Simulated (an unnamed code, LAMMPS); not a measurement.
# A ladder of settings on Mg2+ triflate in dimethyl carbonate and dimethoxyethane at 300 K (230 atoms), part 3 of 4

Aim: see how far forces, energy, pressure and gap of Mg2+ triflate in dimethyl carbonate and dimethoxyethane at 300 K (230 atoms) move when the settings change, and what each change costs. A setting counts as converged where the r.m.s. difference of forces stays under 1 % of the r.m.s. force.

unnamed code; Kohn-Sham DFT, PBE+D3(BJ), PAW (set soft_2), plane waves.

The cell: 53 C, 47 O, 112 H, 4 S, 12 F and 2 Mg. The network of contacts between molecules at the start is that of the classical potential that made the cell. The density was typed from a rule of thumb and may lie off the real one at this temperature. Sampling is at Γ alone, for a cell whose shortest periodic width is 14 Å.

So far. Step 7 (Support functions low): Forces differ from the reference by 5.7 meV/Å r.m.s., 0.59 % of their size, within a tolerance of 1 %; the energy by -4.7 meV/atom and the pressure by -0.028 GPa. It took 2.3 min and 15 cycles; the reference's time can't be set against it, since the two runs asked for unlike analyses. Step 8 (RPW86 exchange with PBE correlation+rVV10): Forces differ from the reference by 137 meV/Å r.m.s., 14 % of their size; the pressure by +0.65 GPa and the gap by -0.028 eV.

### Step 9. Functional HSE06+D3(BJ)

HSE06 mixes in a quarter of exact exchange at short range, which counters self-interaction, at a higher cost. Besides, the parameters of the dispersion term change with the functional.

This step: Kohn-Sham DFT, HSE06+D3(BJ), PAW (set soft_2), plane waves (unnamed code).

input.yaml reads:

```yaml
crystal:
  lattice:
    - [13.94215, 0.0, 0.0]
    - [0.0, 13.94215, 0.0]
    - [0.0, 0.0, 13.94215]
  atoms:
    [... the 230 atom lines of step 3 ...]
kpoints:
  mp_grid: { grid: [1, 1, 1] }
hamiltonian:
  xc: hse06
  dispersion: d3bj
scf:
  occupations: { method: fixed }
output:
  forces: true
  stress: true
  populations: true
  dos:
    method: { smearing: { sigma: 0.08 } }
    de: 0.1
    projected: { site_lists: { C: [C], F: [F], H: [H], Mg: [Mg], O: [O] } }
  eigenvalues: true
```

On the command line:

```bash
> dft run input.yaml --threads 8 --pin off --max-ram 15872MiB --backend cpu --events-out ev --progress --plain --runs-dir out
```

What it wrote:

```text
Warning: output.stress: scf.convergence.dr2_threshold = 1e-7 eV (the SCF's general default) is looser than the 1.6e-9 eV advised for a printed stress (1e-10 eV for each atom of the cell: 230, of which 16 are counted). What an SCF threshold leaves in a stress goes as its square root, and in the free energy as the threshold itself, and one threshold admits the most on a small cell: [...]
Warning: output.stress: scf.exx.energy_threshold = 1e-6 eV is looser than the 1.6e-7 eV advised for a stress under a hybrid functional (1e-8 eV for each atom of the cell: 230, of which 16 are counted). Every SCF of the exchange loop can meet its threshold on dr2 while the loop round them stops early: [...]
[...]
davidson cushion auto → on  (no smearing: the cushion is to keep the highest requested band from converging to the state above it; pin scf.eigensolver.cushion to override)
Crystal: 230 atoms, lattice volume = 2710.125 Å³
Basis set: ecut = 420 eV, 52923 PW (Γ), exchange–correlation on 192×192×192 points (8 copies of the dense FFT grid, shifted against one another)
Bands: 597, of which v1, the nominal top of the filled ones, is band 367 counted from 1 (366 counted from 0)
Symmetry: 1 space group operations
[...]
k-points: 1
[...]
SCF iter   1: F=—  HF=-58888.770540 eV  |F-HF|=—  |Δ(HF+E_count)|=         —  Δρ=5.19e-3  dr2=1.06e0  ethr=1.77e-3  ⟨swp⟩=10.0  Hψ=3329  notcnv=0
[...]
iter 5 solved again at ethr=1.88e-7 eV; its pass at ethr=2.18e-6 eV (dr2=1.38e-3 eV) is discarded
SCF iter   5: F=-58888.495573 eV  HF=-58888.495795 eV  |F-HF|=2.23e-4  |Δ(HF+E_count)|=   1.10e-3  Δρ=2.76e-4  dr2=1.39e-3  ethr=1.88e-7  ⟨swp⟩=3.0  Hψ=2945  notcnv=0
SCF 1 stopped early in 5 iterations: F = -58888.495573 eV  dr2 = 1.39e-3
[...]
Exchange kernel: α = 0.2500, screened, ω = 0.2079 Å⁻¹, Wigner–Seitz truncation, v(0) = 1016.3871 eV·Å³, q-mesh 1×1×1, nearest image of the exchange supercell L = 13.94 Å, pair-density grid 72×72×72, without the augmentation charges, whose exchange is taken in its separable form (sized by the pseudopotential files, [...]
Frozen-core exchange: fock
SCF iter   1: F=—  HF=-58883.870077 eV  |F-HF|=—  |Δ(HF+E_count)|=         —  Δρ=7.19e-3  dr2=1.18e0  ethr=1.89e-6  ⟨swp⟩=11.0  Hψ=3602  notcnv=0
[...]
SCF iter   7: F=—  HF=-58883.703469 eV  |F-HF|=—  |Δ(HF+E_count)|=   1.11e-3  Δρ=7.03e-5  dr2=1.07e-4  ethr=8.71e-8  ⟨swp⟩=4.0  Hψ=2070  notcnv=0
SCF iter   8: F=-58883.703439 eV  HF=-58883.703445 eV  |F-HF|=6.59e-6  |Δ(HF+E_count)|=   2.35e-5  Δρ=2.53e-5  dr2=3.25e-5  ethr=1.14e-8  ⟨swp⟩=4.0  Hψ=1505  notcnv=0
SCF 2 stopped early in 8 iterations: F = -58883.703439 eV  dr2 = 3.25e-5
  Residual-converged pass: ⟨swp⟩=4.0  Hψ=1449  notcnv=0  max |occ|·‖R‖ = 6.5e-6 eV (tolerance 6.7e-6 eV)  dr2=3.25e-5  dr2_onsite=5.75e-7  max |Δocc| = 0.0e0
hybrid outer 1: dexx = +2.520e-1 eV, tail = 3.30e-4 eV
[...]
Frozen-core exchange: fock
SCF iter   1: F=—  HF=-58883.701644 eV  |F-HF|=—  |Δ(HF+E_count)|=         —  Δρ=6.26e-5  dr2=8.25e-5  ethr=2.25e-7  ⟨swp⟩=8.0  Hψ=1626  notcnv=0
[...]
SCF iter   5: F=—  HF=-58883.701625 eV  |F-HF|=—  |Δ(HF+E_count)|=   7.36e-8  Δρ=1.43e-6  dr2=3.67e-8  ethr=1.27e-11 (applied; sched 7.24e-12)  ⟨swp⟩=13.0  Hψ=1975  notcnv=0
SCF iter   6: F=-58883.701625 eV  HF=-58883.701625 eV  |F-HF|=2.60e-9  |Δ(HF+E_count)|=   8.50e-9  Δρ=3.76e-7  dr2=3.52e-9  ethr=2.35e-11 (applied; sched 4.78e-12)  ⟨swp⟩=3.0  Hψ=1326  notcnv=0
SCF 3 converged in 6 iterations: F = -58883.701625 eV  dr2 = 3.52e-9
[...]
hybrid outer 2: dexx = +5.371e-6 eV, tail = 6.17e-8 eV, Δε = 2.62e-3 eV (about 4.01e-5 eV left of the loop's levels), ΔF = 1.74e-2 eV/Å (tail 1.23e-3)
[...]
Frozen-core exchange: fock
SCF iter   1: F=—  HF=-58883.701625 eV  |F-HF|=—  |Δ(HF+E_count)|=         —  Δρ=8.27e-7  dr2=6.99e-9  ethr=4.20e-11  ⟨swp⟩=13.0  Hψ=1779  notcnv=0
SCF iter   2: F=-58883.701625 eV  HF=-58883.701625 eV  |F-HF|=8.44e-10  |Δ(HF+E_count)|=   1.86e-9  Δρ=2.60e-7  dr2=1.14e-9  ethr=2.33e-11 (applied; sched 1.00e-12)  ⟨swp⟩=3.0  Hψ=1315  notcnv=0
SCF 4 converged in 2 iterations: F = -58883.701625 eV  dr2 = 1.14e-9
[...]
hybrid SCF converged: 3 outer / 16 inner (+5 warm-up), last move |dexx| = 1.40e-9 eV, tail = 2.45e-9 eV
[...]
Free energy (F): -58883.701625 eV
Frozen-core exchange: fock
[...]
Internal energy: -58883.701625 eV  (E = F + TS)
E sigma→0 (E₀):  -58883.701625 eV
Fermi energy:    -1.622227 eV
[...]
Σ components = -58883.701625   (vs F -58883.701625, Δ=7.28e-12)
--- Forces (eV/Å), atoms counted from 1 ---
  atom   1  C     -1.39748769    -1.15797589    -0.35525755
  atom   2  O      1.00112185    -2.06442070    -0.60381115
  atom   3  C      0.01233915     0.72262112     2.00625972
  atom   4  C     -1.08340540    -0.10840734    -1.20004279
[...]
atom 230  Mg     0.17262284     0.28893831    -0.91524079
  max |Σ_I F_I| component: 1.60e-4 eV/Å
--- Stress (GPa, compression-positive) ---
       -1.464217       0.676836       0.378264
        0.676836      -0.837320      -0.173834
        0.378263      -0.173834      -1.164958
  P = ⅓ Tr σ = -1.1555 GPa (-11.555 kbar)
--- Band table (eV) ---
[...]
--- Löwdin populations: 230 sites ---
  site symbol       q [e]
     0      C      4.2196
     1      O      6.3521
     2      C      4.0467
[...]
229     Mg      8.3642
  spilling = 0.014636 (of n_electrons = 734.000000)
```

Wall time 13 min (8 threads of Arm Neoverse V2, shared host); peak memory 12 GiB; 1.6 h of CPU time.

The program notes that the exchange threshold is loose for the stress and the SCF threshold is loose for the stress.

Forces differ from the reference by 332 meV/Å r.m.s., 35 % of their size; the pressure by -2.9 GPa and the gap by +1.8 eV. It took 13 min and 21 cycles; the reference's time can't be set against it, since the two runs asked for unlike analyses.

Numbers from this run:

```
free energy                                      : -58883.7016 eV
free energy per atom                             : -256.0161 eV/atom
SCF cycles                                       : 21
pressure                                         : -1.155 GPa
r.m.s. force component                           : 1.054 eV/Å
longest force                                    : 6.132 eV/Å
Fermi energy                                     : -1.622 eV
gap (highest filled to lowest empty level) : 5.561 eV
spilling of the projection                       : 0.01464
```

Length of the force by element and coordination:

```tsv
element	coordination	atoms	mean length of the force (eV/Å)	spread	least	most
C	all	53	2.17	0.838	0.814	4.83
C	3	7	2.74	1.29	1.11	4.83
C	4	46	2.08	0.706	0.814	3.98
F	all	12	1.37	0.456	0.838	2.37
H	all	112	0.985	0.573	0.0658	3.93
Mg	all	2	0.973	0.0025	0.970	0.975
O	all	47	2.04	0.877	0.544	4.30
O	1	12	2.12	1.06	0.544	4.11
O	2	30	2.01	0.855	0.686	4.30
O	3	5	2.03	0.364	1.47	2.53
S	all	4	4.09	1.57	2.33	6.13
```

Löwdin charges by element and coordination (they lack the spilled electrons, 0.047 e an atom on average):

```tsv
element	coordination	atoms	mean charge (e)	spread	least	most
C	all	53	0.0284	0.374	-0.259	0.807
C	3	7	0.769	0.0195	0.753	0.807
C	4	46	-0.0843	0.256	-0.259	0.728
F	all	12	-0.235	0.0188	-0.264	-0.209
H	all	112	0.197	0.0193	0.157	0.244
Mg	all	2	1.64	0.0011	1.64	1.64
O	all	47	-0.484	0.215	-0.868	-0.231
O	1	12	-0.663	0.170	-0.843	-0.416
O	2	30	-0.422	0.210	-0.868	-0.231
O	3	5	-0.433	0.0104	-0.443	-0.418
S	all	4	2.38	0.0151	2.36	2.40
```

Density of states as counts of states in windows of 1 eV (from the Fermi level), total and the larger projections:

```tsv
from (eV)	to (eV)	total	O p	C p	H s	F p
-10	-9	33.3	8.6	7.2	4.1	5.1
-9	-8	20.8	9.8	6.5	1.5	0.5
-8	-7	52.3	20.3	17.5	5.3	3.6
-7	-6	71.4	19.9	20.8	7.6	18.3
-6	-5	78.4	23.5	23.2	10.5	16.6
-5	-4	47.9	12.6	18.1	10.0	5.4
-4	-3	63.9	23.0	22.8	14.7	0.4
-3	-2	55.8	36.3	9.2	6.6	1.0
-2	-1	46.9	36.2	4.3	4.3	0.5
-1	0	21.0	15.4	1.8	3.3	0.0
0	1	1.1	0.7	0.1	0.2	0.0
1	5	0.0	0.0	0.0	0.0	0.0
```

The curve was stored every 0.10 eV, coarse against its broadening of 0.08 eV, so these counts are rough.

With fixed occupations the program's Fermi level is the highest filled level; weight inside the gap is the broadening of levels at its edges.

Between -26 and -10 eV lie 200 more states.

The stored curve holds about 692 of the 734 electrons; the rest, give or take the few that broadening carries across the Fermi level, lie in deeper levels below its range.

Not all projections were asked for or kept, so they needn't add up to the total.

The levels nearest the highest filled one (over half full), pooled over k-points and spins:

```tsv
level less the highest filled one (eV)	occupation
-0.483	2
-0.402	2
-0.337	2
-0.261	2
-0.229	2
0	2
5.56	0
5.74	0
5.94	0
6.04	0
6.16	0
6.19	0
```

### Step 10. Support functions medium

With localised support functions most steps grow linearly with size, though the diagonalisation grows faster unless the density matrix is cut; this run measures error and cost at this size. Besides, the program derives a nominal cutoff of 631 eV for this run, against the reference's 420.

This step: Kohn-Sham DFT, PBE+D3(BJ), PAW (set soft_2), localised support functions (medium) (unnamed code).

input.yaml, the sections that differ from step 9:

```yaml
hamiltonian:
  xc: pbe
  dispersion: d3bj
scf:
  occupations: { method: fixed }
  eigensolver: { kind: { support_functions: { accuracy: medium } } }
  max_iter: 150
output:
  forces: true
  stress: true
  populations: true
  dos:
    method: { smearing: { sigma: 0.15 } }
    de: 0.1
    projected: { site_lists: { C: [C], F: [F], H: [H], Mg: [Mg], O: [O] } }
  eigenvalues: true
# crystal, kpoints: as in step 9
```

What it wrote:

```text
[...]
Warning: basis.ecutwfc = 631 eV, auto-derived: no grid that the accuracy of the support functions lays serves the files at the lower one that their records recommend; a deck with other species or settings can derive another value
[...]
Crystal: 230 atoms, lattice volume = 2710.125 Å³
Basis set: ecut = 631 eV, 97521 PW (Γ), exchange–correlation on 240×240×240 points (8 copies of the dense FFT grid, shifted against one another)
Bands: 441, of which v1, the nominal top of the filled ones, is band 367 counted from 1 (366 counted from 0)
Symmetry: 1 space group operations
k-points: 1
[...]
SCF iter   1: F=—  HF=-59043.808607 eV  |F-HF|=—  |Δ(HF+E_count)|=         —  Δρ=1.86e-1  dr2=2.04e3  ethr=1.00e-1
[...]
SCF iter  16: F=—  HF=-58891.154481 eV  |F-HF|=—  |Δ(HF+E_count)|=   2.93e-3  Δρ=1.27e-5  dr2=7.32e-6  ethr=3.59e-9  κ⁻¹=1.3e-4(r=7)
SCF iter  17: F=-58891.156927 eV  HF=-58891.156928 eV  |F-HF|=1.32e-6  |Δ(HF+E_count)|=   2.45e-3  Δρ=7.04e-6  dr2=2.50e-6  ethr=9.98e-10
SCF 1 converged in 17 iterations: F = -58891.198397 eV  dr2 = 2.50e-6
[...]
SCF converged after 17 iterations
[...]
Free energy (F): -58891.198397 eV
[...]
Internal energy: -58891.198397 eV  (E = F + TS)
E sigma→0 (E₀):  -58891.198397 eV
Fermi energy:    -0.418100 eV
[...]
Σ components = -58891.198397   (vs F -58891.198397, Δ=0.00e0)
--- Forces (eV/Å), atoms counted from 1 ---
  atom   1  C     -1.18256435    -1.23527956    -0.36799345
  atom   2  O      0.41261014    -2.07762268    -0.90102917
  atom   3  C      0.03814415     0.76671019     2.15303781
  atom   4  C     -1.02853659    -0.28010584    -1.32405824
[...]
atom 230  Mg     0.16959496     0.32394975    -0.94429447
  max |Σ_I F_I| component: 9.48e-3 eV/Å
--- Stress (GPa, compression-positive) ---
        1.559927       0.619497       0.528639
        0.619497       2.089813       0.030972
        0.528639       0.030973       1.463537
  P = ⅓ Tr σ = 1.7044 GPa (17.044 kbar)
--- Band table (eV) ---
[...]
--- Löwdin populations: 230 sites ---
  site symbol       q [e]
     0      C      4.2367
     1      O      6.3278
     2      C      4.0614
[...]
229     Mg      8.3817
  spilling = 0.014276 (of n_electrons = 734.000000)
[...]
```

Wall time 2.7 min (8 threads); peak memory 7.2 GiB; 21 min of CPU time.

Keys that differ from the reference: support_functions.accuracy = "medium" and scf.max_iter = 150.

Forces differ from the reference by 5.7 meV/Å r.m.s., 0.60 % of their size, within a tolerance of 1 %; the energy by -4.7 meV/atom and the pressure by -0.029 GPa. It took 2.7 min and 17 cycles; the reference's time can't be set against it, since the two runs asked for unlike analyses.

### Step 11. Functional revPBE+D3(BJ)

This functional strengthens the gradient correction of exchange, which tends to weaken binding against PBE. Besides, the parameters of the dispersion term change with the functional.

This step: Kohn-Sham DFT, revPBE+D3(BJ), PAW (set soft_2), plane waves (unnamed code).

input.yaml, the sections that differ from step 10:

```yaml
hamiltonian:
  xc: revpbe
  dispersion: d3bj
scf:
  occupations: { method: fixed }
output:
  forces: true
  stress: true
  populations: true
  dos:
    method: { smearing: { sigma: 0.1 } }
    de: 0.1
    projected: { site_lists: { C: [C], F: [F], H: [H], Mg: [Mg], O: [O] } }
  eigenvalues: true
# crystal, kpoints: as in step 10
```

What it wrote:

```text
[...]
Crystal: 230 atoms, lattice volume = 2710.125 Å³
Basis set: ecut = 420 eV, 52923 PW (Γ), exchange–correlation on 192×192×192 points (8 copies of the dense FFT grid, shifted against one another)
Bands: 597, of which v1, the nominal top of the filled ones, is band 367 counted from 1 (366 counted from 0)
Symmetry: 1 space group operations
[...]
k-points: 1
[...]
SCF iter   1: F=—  HF=-59057.137944 eV  |F-HF|=—  |Δ(HF+E_count)|=         —  Δρ=6.01e-3  dr2=1.26e0  ethr=1.77e-3  ⟨swp⟩=4.0  Hψ=2238  notcnv=0  defer=228
[...]
SCF iter  10: F=—  HF=-59056.869488 eV  |F-HF|=—  |Δ(HF+E_count)|=   4.61e-8  Δρ=2.84e-6  dr2=1.96e-7  ethr=1.20e-10  ⟨swp⟩=2.0  Hψ=733  notcnv=0  defer=227
SCF iter  11: F=-59056.869488 eV  HF=-59056.869488 eV  |F-HF|=3.02e-8  |Δ(HF+E_count)|=   5.06e-8  Δρ=1.09e-6  dr2=3.15e-8  ethr=1.36e-11  ⟨swp⟩=16.0  Hψ=4262  notcnv=0
SCF 1 converged in 11 iterations: F = -59056.869488 eV  dr2 = 3.15e-8
[...]
SCF converged after 11 iterations
Free energy (F): -59056.869488 eV
[...]
Internal energy: -59056.869488 eV  (E = F + TS)
E sigma→0 (E₀):  -59056.869488 eV
Fermi energy:    -0.319987 eV
[...]
Σ components = -59056.869488   (vs F -59056.869488, Δ=0.00e0)
--- Forces (eV/Å), atoms counted from 1 ---
  atom   1  C     -1.04579707    -1.30302140    -0.47334020
  atom   2  O      0.24225087    -2.13551924    -1.00153269
  atom   3  C      0.19292184     0.83115457     2.23898131
  atom   4  C     -1.16632988    -0.34129496    -1.38310624
[...]
atom 230  Mg     0.18360168     0.33009847    -0.98300402
  max |Σ_I F_I| component: 1.20e-4 eV/Å
--- Stress (GPa, compression-positive) ---
        2.210471       0.612068       0.593768
        0.612068       2.761881       0.106336
        0.593767       0.106336       2.091967
  P = ⅓ Tr σ = 2.3548 GPa (23.548 kbar)
--- Band table (eV) ---
[...]
--- Löwdin populations: 230 sites ---
  site symbol       q [e]
     0      C      4.2249
     1      O      6.3303
     2      C      4.0543
[...]
229     Mg      8.3732
  spilling = 0.014586 (of n_electrons = 734.000000)
```

Run time: 36 s. Hardware: 8 threads; peak memory 4.3 GiB.

Forces differ from the reference by 79 meV/Å r.m.s., 8.2 % of their size; the pressure by +0.62 GPa and the gap by +0.063 eV.

### Step 12. A changed input

The input is spoilt on purpose; the run shows how that looks.

This step: Kohn-Sham DFT, PBE+D3(BJ), PAW (set soft_2), localised support functions (medium) (unnamed code).

input.yaml, the sections that differ from step 11:

```yaml
hamiltonian:
  xc: pbe
  dispersion: d3bj
scf:
  occupations: { method: fixed }
  eigensolver: { kind: { support_functions: { accuracy: medium, radius: 2.0 } } }
  max_iter: 50
output:
  forces: true
# crystal, kpoints: as in step 11
```

What it wrote:

```text
Warning: scf.eigensolver.kind.support_functions: disabling space-group detection — the functions' gradient is summed over unrotated k-points, so no spatial operation reduces the k-mesh or symmetrises the density; time reversal is kept, so that k and −k are solved as one point where they differ and the mesh holds both, and exact exchange and, on two spinor components, a DFT+U term hold to it where the run has them: [...]
Warning: basis.ecutwfc = 631 eV, auto-derived: no grid that the accuracy of the support functions lays serves the files at the lower one that their records recommend; a deck with other species or settings can derive another value
settings of this run that can trade accuracy for cost: scf.eigensolver.kind.support_functions [...]
Engine: dft, aarch64-unknown-linux-gnu
Pseudopotentials: kind: paw
Pseudopotential: C, paw, valence charge 4, recommended cutoff 420 eV (normal), C.paw
Pseudopotential: O, paw, valence charge 6, recommended cutoff 420 eV (normal), O.paw
Pseudopotential: H, paw, valence charge 1, recommended cutoff 420 eV (normal), H.paw
Pseudopotential: S, paw, valence charge 6, recommended cutoff 420 eV (normal), S.paw
Pseudopotential: F, paw, valence charge 7, recommended cutoff 420 eV (normal), F.paw
Pseudopotential: Mg, paw, valence charge 10, recommended cutoff 420 eV (normal), Mg.paw
[... 5 lines on functional and potentials left out ...]
Error: SCF: the radius of support functions is under 3.34 Å, the least for these sites at the functions' level (scf.eigensolver.kind.support_functions.accuracy). Use scf.eigensolver.kind: auto, or type scf.eigensolver.kind.support_functions.radius at least as long, [...]
```

Wall time 3.8 s (8 threads); peak memory 0.79 GiB.

The program refuses radii under 3.34 Å for these atoms at this level.

(Continued in part 4 of 4.)

[Logs are printed without paths, hosts, clocks, repeated set-up lines and the standing remarks that a program may print on its own settings, such as how far it seeks lower states.]

[Hosts, paths, dates, database ids (printed as entryN), source tags and the programs' standing remarks are cut or masked in the printed files.]
